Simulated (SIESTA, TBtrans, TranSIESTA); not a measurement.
**Pt chain with one bond drawn out by 0.3 Å: electron transport, first of a series**

How does the conductance change along a series of junctions, the first being Pt chain with one bond drawn out by 0.3 Å? The current runs along the third cell vector; the first and last atoms are layers of the leads.

Main program and level: SIESTA 5.4.2, TranSIESTA 5.4.2 and TBtrans 5.4.2; PBE, numerical atomic orbitals (DZP), PseudoDojo norm-conserving files converted to PSML; Green functions with half-infinite leads, in the first sound run; inputs show where later runs differ.

### 1. The starting structure

The cell holds 12 atoms: 12 Pt. Its edges and angles: a = 9.000 Å, b = 9.000 Å, c = 29.100 Å, α = 90.0°, β = 90.0°, γ = 90.0°. Regions: left electrode layer, 4 atoms (4 Pt); scattering region, 4 atoms (4 Pt); right electrode layer, 4 atoms (4 Pt). Vacuum lies along a and b. The structure's axis is c.

As a file:

```cif
data_structure
_symmetry_space_group_name_H-M 'P 1'
_symmetry_Int_Tables_number 1
_cell_length_a 9.0000
_cell_length_b 9.0000
_cell_length_c 29.1000
_cell_angle_alpha 90.000
_cell_angle_beta 90.000
_cell_angle_gamma 90.000
_cell_volume 2357.10
loop_
_atom_site_label
_atom_site_type_symbol
_atom_site_fract_x
_atom_site_fract_y
_atom_site_fract_z
_atom_site_occupancy
Pt1 Pt 0.50000 0.50000 0.04124 1
Pt2 Pt 0.50000 0.50000 0.12371 1
Pt3 Pt 0.50000 0.50000 0.20619 1
Pt4 Pt 0.50000 0.50000 0.28866 1
Pt5 Pt 0.50000 0.50000 0.37113 1
Pt6 Pt 0.50000 0.50000 0.45361 1
Pt7 Pt 0.50000 0.50000 0.54639 1
Pt8 Pt 0.50000 0.50000 0.62887 1
Pt9 Pt 0.50000 0.50000 0.71134 1
Pt10 Pt 0.50000 0.50000 0.79381 1
Pt11 Pt 0.50000 0.50000 0.87629 1
Pt12 Pt 0.50000 0.50000 0.95876 1
```

### 2. Bulk run of the lead

First the electrode alone: a periodic run of one principal layer, saved for the self-energies. Its Fermi level is the reference for all that follows.

ELEC.fdf

```
SystemLabel ELEC
NumberOfAtoms 4
NumberOfSpecies 1
%block ChemicalSpeciesLabel
  1 78 Pt
%endblock ChemicalSpeciesLabel
LatticeConstant 1.0 Ang
%block LatticeVectors
  9.000000 0.000000 0.000000
  0.000000 9.000000 0.000000
  0.000000 0.000000 9.600000
%endblock LatticeVectors
AtomicCoordinatesFormat Ang
%block AtomicCoordinatesAndAtomicSpecies
  4.500000 4.500000 1.200000 1
  4.500000 4.500000 3.600000 1
  4.500000 4.500000 6.000000 1
  4.500000 4.500000 8.400000 1
%endblock AtomicCoordinatesAndAtomicSpecies
XC.Functional GGA
XC.Authors PBE
PAO.BasisSize DZP
PAO.EnergyShift 0.01 Ry
PAO.SplitNorm 0.15
Mesh.Cutoff 300 Ry
ElectronicTemperature 300 K
Spin non-polarized
MaxSCFIterations 200
SCF.MustConverge true
SCF.DM.Tolerance 0.0001
SCF.H.Tolerance 0.001 eV
SCF.Mixer.Method Pulay
SCF.Mixer.Weight 0.1
SCF.Mixer.History 10
WriteMullikenPop 1
%block kgrid.MonkhorstPack
  1 0 0 0.0
  0 1 0 0.0
  0 0 32 0.0
%endblock kgrid.MonkhorstPack
Diag.ParallelOverK true
TS.HS.Save true
TS.DE.Save true
```

Command:

```
> OMP_NUM_THREADS=1 mpirun -n 2 siesta ELEC.fdf > s0.lead.out
```

The log of the run:

```text
[set-up: chosen lines alone; mixer, timer, moment and ruler lines and repeats of a warning are left out throughout]
                           *  WELCOME TO SIESTA  *
reinit: Reading from file ELEC.fdf
reinit: System Label: ELEC
Semicore shell(s) with  8 electrons included in the valence for Pt
%block PAO.Basis                 # Define Basis set
# WARNING: This information might be incomplete!
Pt                    5                    # Species label, number of l-shells
 n=5   0   1                         # n, l, Nzeta
   2.496
   1.000
 n=6   0   2                         # n, l, Nzeta
   6.393      4.658
   1.000      1.000
 n=5   1   1                         # n, l, Nzeta
   2.949
   1.000
 n=6   1   1                         # n, l, Nzeta
   6.393
   1.000
 n=5   2   2                         # n, l, Nzeta
   4.859      3.270
   1.000      1.000
%endblock PAO.Basis
siesta: System type = chain
initatomlists: Number of atoms, orbitals, and projectors:      4    76   128
redata: Spin configuration                          = none
redata: Mesh Cutoff                                 =   300.0000 Ry
redata: Max. number of SCF Iter                     =      200
Total number of electrons:    72.000000
siesta: k-grid: Number of k-points = 17
Attempting to read DM from file... Failed...
InitMesh: MESH = 96 x 96 x 108 = 995328
InitMesh: Mesh cutoff (required, used) =   300.000   314.456 Ry
[...]
iscf     Eharris(eV)        E_KS(eV)     FreeEng(eV)     dDmax    Ef(eV) dHmax(eV)
   scf:    1   -14132.247967   -14176.090556   -14176.102929  1.696860 -1.582071 17.333676
   scf:    2   -14193.560451   -14185.300977   -14185.312888  0.422734 -2.484288 12.521782
   scf:    3   -14199.364283   -14195.280868   -14195.293602  0.929639 -5.031446  0.633739
   scf:    4   -14194.998696   -14195.196903   -14195.210641  0.116628 -5.409321  1.305897
   scf:    5   -14195.354836   -14195.307029   -14195.320010  0.074716 -5.147998  0.053929
   scf:    6   -14195.301653   -14195.304766   -14195.317679  0.009261 -5.177463  0.193471
   scf:    7   -14195.307313   -14195.307150   -14195.320187  0.016472 -5.125247  0.034407
   scf:    8   -14195.307246   -14195.307204   -14195.320242  0.001101 -5.128727  0.017205
   scf:    9   -14195.307236   -14195.307225   -14195.320260  0.001209 -5.132864  0.000249
mix: Pulay -- inversion failed, > SVD [rank/size] 4 / 8
   scf:   10   -14195.307225   -14195.307225   -14195.320260  0.000015 -5.132910  0.000027
SCF Convergence by DM+H criterion
max |DM_out - DM_in|         :     0.0000151711
max |H_out - H_in|      (eV) :     0.0000274015
SCF cycle converged after 10 iterations
[...]
siesta: E_KS(eV) =           -14195.3072
[...]
Max    0.000000    constrained
[...]
siesta: Final energy (eV):
siesta:  Band Struct. =   -2453.604425
siesta:       Kinetic =    4072.750026
siesta:       Hartree =   10333.466822
siesta:         Edftu =       0.000000
siesta:       Eso     =       0.000000
siesta:    Ext. field =       0.000000
siesta:         Exch. =   -2427.946401
siesta:         Corr. =    -151.180755
siesta:     Bulk bias =       0.000000
siesta:   Exch.-corr. =   -2579.127156
siesta:  Ion-electron =  -25349.972848
siesta:       Ion-ion =    -672.424069
siesta:       Ekinion =       0.000000
siesta: D3 dispersion =       0.000000
siesta:         Total =  -14195.307225
siesta:         Fermi =      -5.132910
[...]
WARNING: BASIS_ENTHALPY and BASIS_HARRIS_ENTHALPY files are deprecated. They will be removed in future releases.
[...]
Mulliken Atomic Populations:
Atom #   charge [q] valence [e]  Species
     1     0.000000   18.000000  Pt
     2     0.000000   18.000000  Pt
     3    -0.000000   18.000000  Pt
     4    -0.000000   18.000000  Pt
--------------------
 Total    -0.000000
[...]
Job completed
Job completed
```

The job ended after 5.5 s (2 MPI ranks of Arm Neoverse V2, shared host; peak memory 0.44 GiB).

This step gave:

* free energy: -14195.3203 eV
* Fermi energy: -5.133 eV
* orbitals: 76
* largest coupling past the next principal layer: 0 eV

SIESTA lists orbital radii in bohr. The longest on the lead's atoms, 6.39 bohr, is 3.38 Å, so two such orbitals overlap up to 6.77 Å; the nearest atoms of layers two apart are 12.00 Å apart. The projectors of the pseudopotentials let the Hamiltonian reach a little farther than the overlap.

A principal layer may touch only the next one. The stored Hamiltonian has no element past the next layer.

### 3. Self-consistent junction, 0 V, case stretch 0.3 Å

This step: PBE, numerical atomic orbitals (DZP), PseudoDojo norm-conserving files converted to PSML; open system by non-equilibrium Green functions (TranSIESTA 5.4.2).

Now the junction itself. A periodic cycle gives a start, then the density is found from Green functions with open boundaries, summed on a complex contour that starts below the deepest valence shell.

DEV.fdf

```
SystemLabel DEV
NumberOfAtoms 12
NumberOfSpecies 1
%block ChemicalSpeciesLabel
  1 78 Pt
%endblock ChemicalSpeciesLabel
LatticeConstant 1.0 Ang
%block LatticeVectors
  9.000000 0.000000 0.000000
  0.000000 9.000000 0.000000
  0.000000 0.000000 29.100000
%endblock LatticeVectors
AtomicCoordinatesFormat Ang
%block AtomicCoordinatesAndAtomicSpecies
  4.500000 4.500000 1.200000 1
  4.500000 4.500000 3.600000 1
  4.500000 4.500000 6.000000 1
  4.500000 4.500000 8.400000 1
  4.500000 4.500000 10.800000 1
  4.500000 4.500000 13.200000 1
  4.500000 4.500000 15.900000 1
  4.500000 4.500000 18.300000 1
  4.500000 4.500000 20.700000 1
  4.500000 4.500000 23.100000 1
  4.500000 4.500000 25.500000 1
  4.500000 4.500000 27.900000 1
%endblock AtomicCoordinatesAndAtomicSpecies
XC.Functional GGA
XC.Authors PBE
PAO.BasisSize DZP
PAO.EnergyShift 0.01 Ry
PAO.SplitNorm 0.15
Mesh.Cutoff 300 Ry
ElectronicTemperature 300 K
Spin non-polarized
MaxSCFIterations 200
SCF.MustConverge true
SCF.DM.Tolerance 0.002
SCF.H.Tolerance 0.03 eV
TS.SCF.DM.Tolerance 0.0001
TS.SCF.H.Tolerance 2.205e-04 Ry
SCF.Mixer.Method Pulay
SCF.Mixer.Weight 0.1
SCF.Mixer.History 10
WriteMullikenPop 1
%block kgrid.MonkhorstPack
  1 0 0 0.0
  0 1 0 0.0
  0 0 6 0.0
%endblock kgrid.MonkhorstPack
%block TS.Elecs
  Left
  Right
%endblock TS.Elecs
%block TS.Elec.Left
  HS ELEC.TSHS
  DM-init bulk
  chemical-potential Left
  semi-inf-direction -A3
  electrode-position 1
  bulk true
  Eta 0.0001 eV
  Out-of-core true
  tbt.Out-of-core false
%endblock TS.Elec.Left
%block TS.Elec.Right
  HS ELEC.TSHS
  DM-init bulk
  chemical-potential Right
  semi-inf-direction +A3
  electrode-position end -1
  bulk true
  Eta 0.0001 eV
  Out-of-core true
  tbt.Out-of-core false
%endblock TS.Elec.Right
%block TS.ChemPots
  Left
  Right
%endblock TS.ChemPots
%block TS.ChemPot.Left
  mu V/2
  contour.eq
    begin
      C-Left
      T-Left
    end
%endblock TS.ChemPot.Left
%block TS.Contour.C-Left
  part circle
  from -120.0 eV + V/2 to -10 kT + V/2
  points 40
  method g-legendre
%endblock TS.Contour.C-Left
%block TS.Contour.T-Left
  part tail
  from prev to inf
  points 10
  method g-fermi
%endblock TS.Contour.T-Left
%block TS.ChemPot.Right
  mu -V/2
  contour.eq
    begin
      C-Right
      T-Right
    end
%endblock TS.ChemPot.Right
%block TS.Contour.C-Right
  part circle
  from -120.0 eV - V/2 to -10 kT - V/2
  points 40
  method g-legendre
%endblock TS.Contour.C-Right
%block TS.Contour.T-Right
  part tail
  from prev to inf
  points 10
  method g-fermi
%endblock TS.Contour.T-Right
TS.Elecs.Neglect.Principal true
TS.Contours.Eq.Pole 2.5 eV
%block TS.Contours.nEq
  neq
%endblock TS.Contours.nEq
%block TS.Contour.nEq.neq
  part line
  from -|V|/2 - 5 kT to |V|/2 + 5 kT
  delta 0.02 eV
  method mid-rule
%endblock TS.Contour.nEq.neq
SaveElectrostaticPotential true
DM.UseSaveDM true
SolutionMethod transiesta
TS.Voltage 0 eV
TS.SCF.dQ.Converge false
TS.Contours.nEq.Eta 0.005 eV
```

Command:

```
> OMP_NUM_THREADS=1 mpirun -n 2 siesta DEV.fdf > s0.scf0.out
```

The log of the run:

```text
[set-up: chosen lines alone; mixer, timer, moment and ruler lines and repeats of a warning are left out throughout]
                           *  WELCOME TO SIESTA  *
reinit: Reading from file DEV.fdf
reinit: System Label: DEV
Semicore shell(s) with  8 electrons included in the valence for Pt
# WARNING: This information might be incomplete!
siesta: System type = chain
initatomlists: Number of atoms, orbitals, and projectors:     12   228   384
redata: Spin configuration                          = none
redata: Mesh Cutoff                                 =   300.0000 Ry
redata: Max. number of SCF Iter                     =      200
Total number of electrons:   216.000000
siesta: k-grid: Number of k-points = 4
ts: Voltage                                         =    0.0000 Volts
ts: Electronic temperature                          =  300.000000 K
ts: Solution method                                 =    BTD
ts:           >> Electrodes <<
ts: >> Left
ts:   Semi-infinite direction for electrode         = negative wrt. E3
ts:   Chemical shift                                =    0.000000 eV
ts:   Electronic temperature                        =  300.000000 K
ts:   Bulk H, S in electrode region                 =    T
ts: >> Right
ts:   Semi-infinite direction for electrode         = positive wrt. E3
ts:   Chemical shift                                =    0.000000 eV
ts:   Electronic temperature                        =  300.000000 K
ts:   Bulk H, S in electrode region                 =    T
ts:            >> Residual contour <<
ts:    Number of poles                              =   16
ts:          >> Equilibrium contour <<
 Left principal cell is perfect!
 Right principal cell is perfect!
Attempting to read DM, EDM from TSDE file... Failed...
Attempting to read DM from file... Failed...
transiesta: Initialization run using siesta
InitMesh: MESH = 96 x 96 x 320 = 2949120
InitMesh: Mesh cutoff (required, used) =   300.000   314.456 Ry
[...]
iscf     Eharris(eV)        E_KS(eV)     FreeEng(eV)     dDmax    Ef(eV) dHmax(eV)
   scf:    1   -42393.884588   -42526.215763   -42526.253982  2.089765 -1.614752 18.849001
   scf:    2   -42533.451719   -42541.990144   -42542.037138  0.794281 -2.340663 33.380655
   scf:    3   -42361.983023   -42467.600146   -42467.699425  0.501385 -1.939127 68.167711
   scf:    4   -41122.395314   -41947.017533   -41947.068661  2.087745 -3.792561153.492808
   scf:    5   -42750.951509   -42497.021848   -42497.111425  1.441244 -5.049125 43.823570
   scf:    6   -42540.676512   -42521.470069   -42521.581410  0.204652 -4.992887 43.016524
   scf:    7   -42543.760038   -42532.922585   -42533.032322  0.066209 -5.011351 39.600526
   scf:    8   -42602.660233   -42577.826084   -42577.907496  0.382571 -5.129135 15.445710
   scf:    9   -42583.990837   -42584.091337   -42584.142543  0.199437 -5.179628  5.069412
   scf:   10   -42579.621064   -42582.851272   -42582.899815  0.107032 -5.177279  6.144739
   scf:   11   -42563.496544   -42580.199938   -42580.253351  0.307966 -5.243201  8.047165
   scf:   12   -42573.484596   -42577.532681   -42577.589892  0.056855 -5.251605 11.327903
   scf:   13   -42583.747882   -42580.944861   -42580.997539  0.048439 -5.241134  8.131905
   scf:   14   -42585.380736   -42585.170266   -42585.220260  0.166010 -5.202185  2.126095
   scf:   15   -42585.068855   -42585.296133   -42585.345549  0.046793 -5.196317  1.158355
   scf:   16   -42585.365614   -42585.357029   -42585.406797  0.020558 -5.194673  0.320311
   scf:   17   -42585.353676   -42585.358645   -42585.408477  0.006829 -5.196353  0.206047
   scf:   18   -42585.357347   -42585.359854   -42585.409685  0.004116 -5.196838  0.112277
   scf:   19   -42585.350838   -42585.356255   -42585.406207  0.002888 -5.197908  0.297193
   scf:   20   -42585.361786   -42585.360147   -42585.410127  0.003332 -5.198236  0.082404
   scf:   21   -42585.360486   -42585.360353   -42585.410345  0.001006 -5.198833  0.051515
   scf:   22   -42585.360445   -42585.360419   -42585.410414  0.000832 -5.200922  0.022882
SCF Convergence by DM+H criterion
max |DM_out - DM_in|         :     0.0008315344
max |H_out - H_in|      (eV) :     0.0228824075
SCF cycle converged after 22 iterations
[...]
*  WELCOME TO TRANSIESTA  *
[...]
transiesta: Initializing bulk DM in electrodes.
[...]
transiesta: Charge distribution, target =    216.00000
Total charge                  [Q]  :    215.99540
Device                        [D]  :     71.21658
Left                          [E1] :    71.23929
Left                 / device [C1] :     0.76975
Right                         [E2] :    71.23929
Right                / device [C2] :     0.76977
Other                         [O]  :      0.76071
Excess charge                [dQ]  : -4.60481E-03
ts-q:         D        E1        C1        E2        C2         dQ
ts-q:    71.325    71.239     0.791    71.239     0.792  0.147E+00
[...]
iscf     Eharris(eV)        E_KS(eV)     FreeEng(eV)     dDmax    Ef(eV) dHmax(eV)
ts-scf:    1   -52459.927676   -52457.713136   -52457.713136  0.029381 -5.200922  1.295074
ts-q:    70.446    71.239     0.777    71.239     0.777 -0.761E+00
ts-scf:    2   -52438.476989   -52449.985495   -52449.985495  0.092795 -5.200922  7.600615
ts-q:    71.245    71.239     0.783    71.239     0.783  0.504E-01
ts-scf:    3   -52461.213891   -52456.455014   -52456.455014  0.081094 -5.200922  0.452550
ts-q:    71.223    71.239     0.778    71.239     0.778  0.183E-01
ts-scf:    4   -52455.250635   -52455.857459   -52455.857459  0.009696 -5.200922  0.339571
ts-q:    71.209    71.239     0.774    71.239     0.775 -0.281E-02
ts-scf:    5   -52454.953986   -52455.408949   -52455.408949  0.007269 -5.200922  0.021368
ts-q:    71.216    71.239     0.775    71.239     0.775  0.553E-02
ts-scf:    6   -52455.453593   -52455.431118   -52455.431118  0.001415 -5.200922  0.060353
ts-q:    71.212    71.239     0.775    71.239     0.775  0.117E-02
ts-scf:    7   -52455.224683   -52455.328087   -52455.328087  0.001294 -5.200922  0.008969
ts-q:    71.212    71.239     0.775    71.239     0.775  0.174E-02
ts-scf:    8   -52455.241370   -52455.284712   -52455.284712  0.000991 -5.200922  0.005730
ts-q:    71.209    71.239     0.775    71.239     0.775 -0.144E-02
ts-scf:    9   -52455.336718   -52455.310841   -52455.310841  0.000957 -5.200922  0.024973
ts-q:    71.211    71.239     0.775    71.239     0.775  0.107E-02
ts-scf:   10   -52455.352738   -52455.331716   -52455.331716  0.000425 -5.200922  0.003670
ts-q:    71.211    71.239     0.775    71.239     0.775  0.806E-03
ts-scf:   11   -52455.332671   -52455.332203   -52455.332203  0.000097 -5.200922  0.000360
SCF Convergence by DM+H criterion
max |DM_out - DM_in|         :     0.0000970648
max |H_out - H_in|      (eV) :     0.0003602077
     Q(TS) - Q(dev)          :     0.0008058775
SCF cycle converged after 11 iterations
[...]
siesta: E_KS(eV) =           -42585.2431
[...]
Max    1.505930    constrained
[...]
Max    1.505930    constrained
[...]
transiesta: Charge distribution, target =    216.00000
Total charge                  [Q]  :    216.00081
Device                        [D]  :     71.21088
Left                          [E1] :    71.23929
Left                 / device [C1] :     0.77532
Right                         [E2] :    71.23929
Right                / device [C2] :     0.77532
Other                         [O]  :      0.76071
Excess charge                [dQ]  :  8.05877E-04
[...]
siesta: Final energy (eV):
siesta:  Band Struct. =   -7361.881374
siesta:       Kinetic =   12218.462130
siesta:       Hartree =   30820.310716
siesta:         Edftu =       0.000000
siesta:       Eso     =       0.000000
siesta:    Ext. field =       0.000000
siesta:         Exch. =   -7283.195554
siesta:         Corr. =    -453.284707
siesta:     Bulk bias =       0.000000
siesta:   Exch.-corr. =   -7736.480261
siesta:  Ion-electron =  -75692.228148
siesta:       Ion-ion =   -2195.307544
siesta:       Ekinion =       0.000000
siesta: D3 dispersion =       0.000000
siesta:         Total =  -42585.243107
ts:         E-dN  =       0.000000
ts:     Band Stru =   -2455.546883
ts:       Kinetic =    4078.773235
ts:      Ion-elec =  -77422.628350
ts:         Total =  -52455.332203
siesta:         Fermi =      -5.200922
siesta: Atomic forces (eV/Ang):
siesta:      1    0.000000    0.000000    0.000057
siesta:      2   -0.000000    0.000000   -0.005778
siesta:      3    0.000000    0.000000    0.060409
siesta:      4   -0.000000    0.000000    0.293520
siesta:      5   -0.000000    0.000000   -0.264637
siesta:      6    0.000000   -0.000000    1.505888
siesta:      7   -0.000000   -0.000000   -1.505930
siesta:      8    0.000000   -0.000000    0.264697
siesta:      9    0.000000    0.000000   -0.293559
siesta:     10   -0.000000    0.000000   -0.060406
siesta:     11    0.000000   -0.000000    0.005786
siesta:     12   -0.000000   -0.000000   -0.000048
siesta: ----------------------------------------
siesta:    Tot    0.000000    0.000000   -0.000000
[...]
WARNING: BASIS_ENTHALPY and BASIS_HARRIS_ENTHALPY files are deprecated. They will be removed in future releases.
[...]
Mulliken Atomic Populations:
Atom #   charge [q] valence [e]  Species
     1     0.000000   18.000000  Pt
     2     0.000000   18.000000  Pt
     3    -0.000239   18.000239  Pt
     4    -0.007063   18.007063  Pt
     5    -0.012451   18.012451  Pt
     6     0.019357   17.980643  Pt
     7     0.019350   17.980650  Pt
     8    -0.012455   18.012455  Pt
     9    -0.007065   18.007065  Pt
    10    -0.000239   18.000239  Pt
    11    -0.000000   18.000000  Pt
    12    -0.000000   18.000000  Pt
--------------------
 Total    -0.000806
[...]
dhscf: Vacuum level (max, mean) =    0.156021    0.148528 eV
[...]
Job completed
Job completed
```

The job ended after 39 s (2 MPI ranks; peak memory 0.76 GiB).

Numbers from this step:

- orbitals: 228
- excess charge of the open region: 8.06e-4 e

The open region is not held to a fixed charge; it ends 8.1e-4 electron over neutrality, which is small. The largest force on an atom between the electrode layers and over 3 Å from them is 1.5 eV/Å, so this geometry lies well off its minimum at this level.

(Part 1 of 3 ends here.)

[Logs are printed without paths, hosts, clocks, repeated set-up lines and the standing remarks that a program may print on its own settings, such as how far it seeks lower states.]

[Hosts, paths, dates, database ids (printed as entryN), source tags and the programs' standing remarks are cut or masked in the printed files.]

[The hand estimate by Mott's formula is printed only where it lies within 25 % of the full integral.]
